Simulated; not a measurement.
# Offsets and T(E) for GaN/AlN, part 2 of 3

Wanted: offsets, T(E) and decay with thickness for GaN/AlN. The lead is GaN zinc blende(001) and the layer set into it AlN zinc blende(001), on a common net of side 3.111 Å (-3.3 % and +0.0 % against typed lattice constants near PBE's). Layer spacings come from each crystal relaxed along the normal on that net, and the joins take bond lengths estimated from both crystals. The first steps treat the bulk crystals alone. PBEsol has lattice constants of its own, so the true strain differs. A measured valence offset exists (0.60 eV, GaN higher) and is compared at the end.

PBEsol DFT, plane waves, PAW files (the session's first sound run).

So far, slowest decay in the lead, at its filling level (Å⁻¹): step 6 (T(E) of the stack, stack GaN 16 / AlN 2, barrier thickness …) 0.148.

## (8) Transmission through the layer, stack GaN 16 / AlN 8, barrier thickness 8.75 Å

System of this step: GaN (16) / AlN (8). The cell holds 24 atoms: 8 Ga, 12 N and 4 Al. Cell: a = 3.111 Å, b = 3.111 Å, c = 27.115 Å, α = 90.0°, β = 90.0°, γ = 90.0°. Regions: 0: GaN, 16 atoms (8 Ga and 8 N); 1: AlN, 8 atoms (4 Al and 4 N). The structure's axis is c.

File input.yaml:

```yaml
crystal:
  lattice:
    - [3.111, 0.0, 0.0]
    - [0.0, 3.111, 0.0]
    - [0.0, 0.0, 27.1150837711]
  atoms:
    - { symbol: Ga, position: [0.0, 0.0, 0.0] }
    - { symbol: "N", position: [0.5, 0.0, 0.0424304382] }
    - { symbol: Ga, position: [0.5, 0.5, 0.0848608764] }
    - { symbol: "N", position: [0.0, 0.5, 0.1272913145] }
    - { symbol: Ga, position: [0.0, 0.0, 0.1697217527] }
    - { symbol: "N", position: [0.5, 0.0, 0.2121521909] }
    - { symbol: Ga, position: [0.5, 0.5, 0.2545826291] }
    - { symbol: "N", position: [0.0, 0.5, 0.2970130673] }
    - { symbol: Ga, position: [0.0, 0.0, 0.3394435055] }
    - { symbol: "N", position: [0.5, 0.0, 0.3818739436] }
    - { symbol: Ga, position: [0.5, 0.5, 0.4243043818] }
    - { symbol: "N", position: [0.0, 0.5, 0.46673482] }
    - { symbol: Ga, position: [0.0, 0.0, 0.5091652582] }
    - { symbol: "N", position: [0.5, 0.0, 0.5515956964] }
    - { symbol: Ga, position: [0.5, 0.5, 0.5940261346] }
    - { symbol: "N", position: [0.0, 0.5, 0.6364565727] }
    - { symbol: Al, position: [0.0, 0.0, 0.6774341979] }
    - { symbol: "N", position: [0.5, 0.0, 0.7175708965] }
    - { symbol: Al, position: [0.5, 0.5, 0.7577075952] }
    - { symbol: "N", position: [0.0, 0.5, 0.7978442938] }
    - { symbol: Al, position: [0.0, 0.0, 0.8379809925] }
    - { symbol: "N", position: [0.5, 0.0, 0.8781176911] }
    - { symbol: Al, position: [0.5, 0.5, 0.9182543898] }
    - { symbol: "N", position: [0.0, 0.5, 0.9583910884] }
kpoints:
  mp_grid: { grid: [8, 8, 1] }
scf:
  occupations: { method: fixed }
  max_iter: 120
hamiltonian:
  xc: pbesol
output:
  eigenvalues: true
  transmission:
    leads: [[7, 9]]
    kpoints: [[0.0, 0.0]]
    e_range: [-1.5, 3.8]
    de: 0.07
  write_potential: true
  write_density: true
  volumetric_format: npy
```

On the command line:

```
$ dft run input.yaml --threads 8 --pin off --max-ram 16384MiB --backend cpu --events-out ev --progress --plain --runs-dir out
```

It took 26 s on 8 threads of Arm Neoverse N1, shared host; peak memory 1.6 GiB; 3.2 min of CPU time.

At the listed wavevectors the lead's channels close after +0.04 eV and open again at +1.86 eV (grid energies). At +2.06 eV, 0.2 eV over the upper of these grid energies, the mean transmission is 0.050, and at -0.16 eV it is 0.010. In the worse lead the potential repeats within 1.2 meV, which the program lets pass.

## (9) T(E) of the stack, stack GaN 16 / AlN 10, barrier thickness 10.92 Å

System of this step: GaN (16) / AlN (10). The cell holds 26 atoms: 8 Ga, 13 N and 5 Al. Cell: a = 3.111 Å, b = 3.111 Å, c = 29.374 Å, α = 87.0°, β = 87.0°, γ = 90.0°. Regions: 0: GaN, 16 atoms (8 Ga and 8 N); 1: AlN, 10 atoms (5 Al and 5 N). The structure's axis is c.

File input.yaml:

```yaml
crystal:
  lattice:
    - [3.111, 0.0, 0.0]
    - [0.0, 3.111, 0.0]
    - [1.5555, 1.5555, 29.2917036636]
  atoms:
    - { symbol: Ga, position: [0.0, 0.0, 0.0] }
    - { symbol: "N", position: [0.4803612501, -0.0196387499, 0.0392774998] }
    - { symbol: Ga, position: [0.4607225002, 0.4607225002, 0.0785549997] }
    - { symbol: "N", position: [-0.0589162498, 0.4410837502, 0.1178324995] }
    - { symbol: Ga, position: [-0.0785549997, -0.0785549997, 0.1571099993] }
    - { symbol: "N", position: [0.4018062504, -0.0981937496, 0.1963874992] }
    - { symbol: Ga, position: [0.3821675005, 0.3821675005, 0.235664999] }
    - { symbol: "N", position: [-0.1374712494, 0.3625287506, 0.2749424988] }
    - { symbol: Ga, position: [-0.1571099993, -0.1571099993, 0.3142199987] }
    - { symbol: "N", position: [0.3232512507, -0.1767487493, 0.3534974985] }
    - { symbol: Ga, position: [0.3036125008, 0.3036125008, 0.3927749983] }
    - { symbol: "N", position: [-0.2160262491, 0.2839737509, 0.4320524982] }
    - { symbol: Ga, position: [-0.235664999, -0.235664999, 0.471329998] }
    - { symbol: "N", position: [0.2446962511, -0.2553037489, 0.5106074978] }
    - { symbol: Ga, position: [0.2250575012, 0.2250575012, 0.5498849977] }
    - { symbol: "N", position: [-0.2945812488, 0.2054187512, 0.5891624975] }
    - { symbol: Al, position: [-0.3135475703, -0.3135475703, 0.6270951405] }
    - { symbol: "N", position: [0.1678753275, -0.3321246725, 0.6642493449] }
    - { symbol: Al, position: [0.1492982253, 0.1492982253, 0.7014035494] }
    - { symbol: "N", position: [-0.3692788769, 0.1307211231, 0.7385577538] }
    - { symbol: Al, position: [-0.3878559791, -0.3878559791, 0.7757119583] }
    - { symbol: "N", position: [0.0935669187, -0.4064330813, 0.8128661627] }
    - { symbol: Al, position: [0.0749898164, 0.0749898164, 0.8500203671] }
    - { symbol: "N", position: [-0.4435872858, 0.0564127142, 0.8871745716] }
    - { symbol: Al, position: [-0.462164388, -0.462164388, 0.924328776] }
    - { symbol: "N", position: [0.0192585098, -0.4807414902, 0.9614829804] }
kpoints:
  mp_grid: { grid: [8, 8, 1] }
scf:
  occupations: { method: fixed }
  max_iter: 120
hamiltonian:
  xc: pbesol
output:
  eigenvalues: true
  transmission:
    leads: [[7, 9]]
    kpoints: [[0.0, 0.0]]
    e_range: [-1.5, 3.8]
    de: 0.07
  write_potential: true
  write_density: true
  volumetric_format: npy
```

Run time: 40 s. Hardware: 8 threads; peak memory 2 GiB.

At the listed wavevectors the lead's channels close after +0.04 eV and open again at +1.86 eV (grid energies). At +2.06 eV, 0.2 eV over the upper of these grid energies, the mean transmission is 0.017, and at -0.16 eV it is 0.0036. In the worse lead the potential repeats within 1.1 meV, which the program lets pass.

## (10) Transmission through the layer, stack GaN 16 / AlN 12, barrier thickness 13.1 Å

System of this step: GaN (16) / AlN (12). The cell holds 28 atoms: 8 Ga, 14 N and 6 Al. Its edges and angles: a = 3.111 Å, b = 3.111 Å, c = 31.468 Å, α = 90.0°, β = 90.0°, γ = 90.0°. Regions: 0: GaN, 16 atoms (8 Ga and 8 N); 1: AlN, 12 atoms (6 Al and 6 N). The structure's axis is c.

File input.yaml:

```yaml
crystal:
  lattice:
    - [3.111, 0.0, 0.0]
    - [0.0, 3.111, 0.0]
    - [0.0, 0.0, 31.468323556]
  atoms:
    - { symbol: Ga, position: [0.0, 0.0, 0.0] }
    - { symbol: "N", position: [0.5, 0.0, 0.0365607301] }
    - { symbol: Ga, position: [0.5, 0.5, 0.0731214603] }
    - { symbol: "N", position: [0.0, 0.5, 0.1096821904] }
    - { symbol: Ga, position: [0.0, 0.0, 0.1462429206] }
    - { symbol: "N", position: [0.5, 0.0, 0.1828036507] }
    - { symbol: Ga, position: [0.5, 0.5, 0.2193643809] }
    - { symbol: "N", position: [0.0, 0.5, 0.255925111] }
    - { symbol: Ga, position: [0.0, 0.0, 0.2924858412] }
    - { symbol: "N", position: [0.5, 0.0, 0.3290465713] }
    - { symbol: Ga, position: [0.5, 0.5, 0.3656073015] }
    - { symbol: "N", position: [0.0, 0.5, 0.4021680316] }
    - { symbol: Ga, position: [0.0, 0.0, 0.4387287618] }
    - { symbol: "N", position: [0.5, 0.0, 0.4752894919] }
    - { symbol: Ga, position: [0.5, 0.5, 0.5118502221] }
    - { symbol: "N", position: [0.0, 0.5, 0.5484109522] }
    - { symbol: Al, position: [0.0, 0.0, 0.5837198474] }
    - { symbol: "N", position: [0.5, 0.0, 0.6183041475] }
    - { symbol: Al, position: [0.5, 0.5, 0.6528884477] }
    - { symbol: "N", position: [0.0, 0.5, 0.6874727478] }
    - { symbol: Al, position: [0.0, 0.0, 0.7220570479] }
    - { symbol: "N", position: [0.5, 0.0, 0.756641348] }
    - { symbol: Al, position: [0.5, 0.5, 0.7912256482] }
    - { symbol: "N", position: [0.0, 0.5, 0.8258099483] }
    - { symbol: Al, position: [0.0, 0.0, 0.8603942484] }
    - { symbol: "N", position: [0.5, 0.0, 0.8949785485] }
    - { symbol: Al, position: [0.5, 0.5, 0.9295628486] }
    - { symbol: "N", position: [0.0, 0.5, 0.9641471488] }
kpoints:
  mp_grid: { grid: [8, 8, 1] }
scf:
  occupations: { method: fixed }
  max_iter: 120
hamiltonian:
  xc: pbesol
output:
  eigenvalues: true
  dos: { projected: true, e_range: [-5, 7], de: 0.05 }
  transmission:
    leads: [[7, 9]]
    kpoints: [[0.0, 0.0]]
    e_range: [-1.5, 3.8]
    de: 0.07
  write_potential: true
  write_density: true
  volumetric_format: npy
checkpoint:
  write: b12.run
  compress: false
  write_wavefunctions: false
```

It took 38 s on 8 threads; peak memory 2 GiB; 4.7 min of CPU time.

One spin. The transmission, mean over the listed wavevectors by energy, zero at the highest filled level on the SCF mesh:

| energy (eV) | transmission, mean over the listed wavevectors |
| --- | --- |
| -1.50 | 2.86 |
| -1.36 | 1.82 |
| -1.22 | 1.80 |
| -1.15 | 2.18 |
| -1.08 | 0.614 |
| -0.94 | 0.150 |
| -0.80 | 0.0796 |
| -0.66 | 0.0482 |
| -0.52 | 0.0300 |
| -0.38 | 0.0176 |
| -0.24 | 0.00706 |
| -0.10 | 5.7e-6 |
| -0.03 | 2.6e-6 |
| 0.04 | 7.2e-7 |
| 0.18 | 0 |
| 0.32 | 0 |
| 0.46 | 0 |
| 0.60 | 0 |
| 0.74 | 0 |
| 0.88 | 0 |
| 1.02 | 0 |
| 1.23 | 0 |
| 1.37 | 0 |
| 1.51 | 0 |
| 1.65 | 0 |
| 1.79 | 0 |
| 1.93 | 0.00262 |
| 2.07 | 0.00741 |
| 2.21 | 0.0144 |
| 2.35 | 0.0319 |
| 2.49 | 0.0229 |
| 2.63 | 0.0462 |
| 2.77 | 0.0780 |
| 2.91 | 0.128 |
| 3.05 | 0.303 |
| 3.19 | 0.418 |
| 3.33 | 0.660 |
| 3.47 | 1.22 |
| 3.61 | 1.80 |
| 3.75 | 1.83 |

At the listed wavevectors the lead's channels close after +0.04 eV and open again at +1.86 eV (grid energies). At +2.06 eV, 0.2 eV over the upper of these grid energies, the mean transmission is 0.0070, and at -0.16 eV it is 0.0013. In the worse lead the potential repeats within 1 meV, which the program lets pass.

## (11) Side by side

Times are for 8 threads of Arm Neoverse N1, shared host. The series side by side:

| no. | barrier thickness (Å) | potential step in the lower lead (meV) | time | memory (GiB) |
| --- | --- | --- | --- | --- |
| 1 | 2.22 | 1.3 | 20 s | 1.3 |
| 2 | 4.39 | 1.4 | 19 s | 1.3 |
| 3 | 8.75 | 1.2 | 26 s | 1.6 |
| 4 | 10.92 | 1.1 | 40 s | 2.0 |
| 5 | 13.1 | 1 | 38 s | 2.0 |

The runs together. The transmission, mean over the listed wavevectors by energy, zero at the highest filled level on the SCF mesh:

| energy (eV) | 2.22 | 4.39 | 8.75 | 10.92 | 13.1 |
| --- | --- | --- | --- | --- | --- |
| -1.5000 | 2.19 | 1.95 | 2.11 | 2.06 | 2.86 |
| -1.3600 | 2.15 | 1.68 | 2.46 | 1.82 | 1.82 |
| -1.2200 | 2.10 | 1.44 | 1.65 | 2.38 | 1.80 |
| -1.0100 | 2.02 | 1.15 | 0.463 | 0.328 | 0.247 |
| -0.7300 | 1.88 | 0.879 | 0.212 | 0.113 | 0.0615 |
| -0.5200 | 1.71 | 0.711 | 0.140 | 0.0646 | 0.0300 |
| -0.2400 | 1.18 | 0.368 | 0.0470 | 0.0180 | 0.00706 |
| -0.0300 | 0.267 | 0.0281 | 2.8e-4 | 2.7e-5 | 2.6e-6 |
| 0.2500 | 0 | 0 | 0 | 0 | 0 |
| 0.5300 | 0 | 0 | 0 | 0 | 0 |
| 0.7400 | 0 | 0 | 0 | 0 | 0 |
| 1.0200 | 0 | 0 | 0 | 0 | 0 |
| 1.2300 | 0 | 0 | 0 | 0 | 0 |
| 1.5100 | 0 | 0 | 0 | 0 | 0 |
| 1.7200 | 0 | 0 | 0 | 0 | 0 |
| 2.0000 | 0.669 | 0.278 | 0.0367 | 0.0119 | 0.00484 |
| 2.2800 | 0.813 | 0.485 | 0.103 | 0.0347 | 0.0200 |
| 2.4900 | 0.851 | 0.574 | 0.174 | 0.326 | 0.0229 |
| 2.7700 | 0.874 | 0.658 | 0.244 | 0.158 | 0.0780 |
| 2.9100 | 0.877 | 0.692 | 0.315 | 0.220 | 0.128 |
| 2.9800 | 0.875 | 0.714 | 0.354 | 0.260 | 0.152 |
| 3.2600 | 0.106 | 0.763 | 0.53 | 0.493 | 0.530 |
| 3.4700 | 1.18 | 0.908 | 0.897 | 0.822 | 1.22 |
| 3.7500 | 1.72 | 1.58 | 1.66 | 1.77 | 1.83 |

## (12) Aligning the bands

This step: Band offsets by the line-up of averaged potentials, PBEsol DFT, plane waves, PAW files.

The middles of both crystals in the thickest stack are taken as bulk-like. The averaged potential there ties each bulk run's band edges to one scale.

File align.yaml:

```yaml
offset:
  left: { bulk: { run: GaN.run }, window: [6.308, 10.91], period: 2.301 }
  right: { bulk: { run: AlN.run }, window: [22.198, 26.551], period: 2.1766 }
  interface: { run: b12.run, axis: 3 }
```

On the command line:

```
$ dft align-bands align.yaml -- --threads 8 --pin off
```

Run time: 0.12 s. Hardware: 8 threads.

This step gave:

| Property | Result |
| --- | --- |
| valence-band offset | -1.055 eV |
| conduction-band offset | 0.3212 eV |
| line-up of the mean potentials | 0.09737 eV |
| climb of the potential across the left window | 0.001636 eV |
| climb of the potential across the right window | 0.001859 eV |

The valence offset is -1.06 eV. Inside the windows the averaged potential varies by 0.0019 eV at most, within the program's limit of 0.03 eV. By hand: the valence edge lies +4.652 eV from the mean potential in the first crystal and +3.499 eV in the second, and the means differ by +0.097 eV across the join, so the offset is (+3.499) − (+4.652) + (+0.097) = -1.055 eV.

## (13) The alignment as a diagram

This step: Band alignment, PBEsol DFT, plane waves, PAW files.

No new run: the edges on one scale.

The band alignment (eV, zero at the valence edge of the left side):

|  | conduction bottom | valence top |
| --- | --- | --- |
| GaN (PBEsol) | 1.75 | 0.00 |
| AlN (PBEsol) | 2.08 | -1.06 |

## (14) Relaxation

This step: PBEsol DFT, plane waves, PAW files.

The stack is relaxed at a fixed cell, since the spacings at the joins were only estimated. The total length stays as laid. The atoms in the middle of the lead are held.

Edit input.yaml of step 10 so:

```diff
@@ -42,15 +42,7 @@
 output:
-  eigenvalues: true
-  dos: { projected: true, e_range: [-5, 7], de: 0.05 }
-  transmission:
-    leads: [[7, 9]]
-    kpoints: [[0.0, 0.0]]
-    e_range: [-1.5, 3.8]
-    de: 0.07
-  write_potential: true
-  write_density: true
-  volumetric_format: npy
-checkpoint:
-  write: b12.run
-  compress: false
-  write_wavefunctions: false
+  eigenvalues: false
+  forces: true
+relax:
+  f_tol: 0.03
+  max_steps: 40
+  constraints: [{ sites: [2, 3, 4, 5, 6, 7, 8, 9, 10, 11, 12, 13] }]
```

On the command line:

```
$ dft run input.yaml --threads 8 --pin off --max-ram 16384MiB --backend cpu --events-out ev --progress --plain --runs-dir out
```

Run time: 58 s. Hardware: 8 threads; peak memory 1.8 GiB; 7.5 min of CPU time.

Relaxation path:

| step | energy less that of the first step (eV) | largest force component (eV/Å) |
| --- | --- | --- |
| 1 | 0.0000 | 0.5827 |
| 2 | -0.0140 | 0.2749 |
| 3 | -0.0176 | 0.0045 |
| 4 | -0.0176 | 0.0044 |

Forces are held to the 4 operations that the run works with; a distortion that breaks them can't arise in this run.

The atoms that moved most (Å):

| atom | dx | dy | dz | length |
| --- | --- | --- | --- | --- |
| N28 | 0.000 | 0.000 | -0.034 | 0.034 |
| N18 | 0.000 | 0.000 | -0.024 | 0.024 |
| Al19 | 0.000 | 0.000 | -0.023 | 0.023 |
| Al17 | 0.000 | 0.000 | -0.023 | 0.023 |
| N20 | 0.000 | 0.000 | -0.022 | 0.022 |
| Al21 | 0.000 | 0.000 | -0.022 | 0.022 |
| N22 | 0.000 | 0.000 | -0.022 | 0.022 |
| Al27 | 0.000 | 0.000 | -0.021 | 0.021 |

Final coordinates:

```xyz
28
Lattice="3.1110 0.0000 0.0000 0.0000 3.1110 0.0000 0.0000 0.0000 31.4683" Properties=species:S:1:pos:R:3 pbc="T T T"
Ga    0.0000    0.0000   -0.0015
N     1.5555    0.0000    1.1506
Ga    1.5555    1.5555    2.3010
N     0.0000    1.5555    3.4515
Ga    0.0000    0.0000    4.6020
N     1.5555    0.0000    5.7525
Ga    1.5555    1.5555    6.9030
N     0.0000    1.5555    8.0535
Ga    0.0000    0.0000    9.2040
N     1.5555    0.0000   10.3545
Ga    1.5555    1.5555   11.5050
N     0.0000    1.5555   12.6556
Ga    0.0000    0.0000   13.8061
N     1.5555    0.0000   14.9566
Ga    1.5555    1.5555   16.1090
N     0.0000    1.5555   17.2703
Al    0.0000    0.0000   18.3462
N     1.5555    0.0000   19.4332
Al    1.5555    1.5555   20.5223
N     0.0000    1.5555   21.6111
Al    0.0000    0.0000   22.6999
N     1.5555    0.0000   23.7887
Al    1.5555    1.5555   24.8774
N     0.0000    1.5555   25.9661
Al    0.0000    0.0000   27.0548
N     1.5555    0.0000   28.1436
Al    1.5555    1.5555   29.2303
N     0.0000    1.5555   30.3057
```

This step gave:

| Property | Result |
| --- | --- |
| free energy | -38418.0140 eV |
| Fermi energy | 8.945 eV |

The largest force component on a free atom ends at 0.0044 eV/Å.

(Continued in part 3 of 3.)

[Logs are printed without paths, hosts, clocks, repeated set-up lines and the standing remarks that a program may print on its own settings, such as how far it seeks lower states.]

[Hosts, paths, dates, database ids (printed as entryN), source tags and the programs' standing remarks are cut or masked in the printed files.]
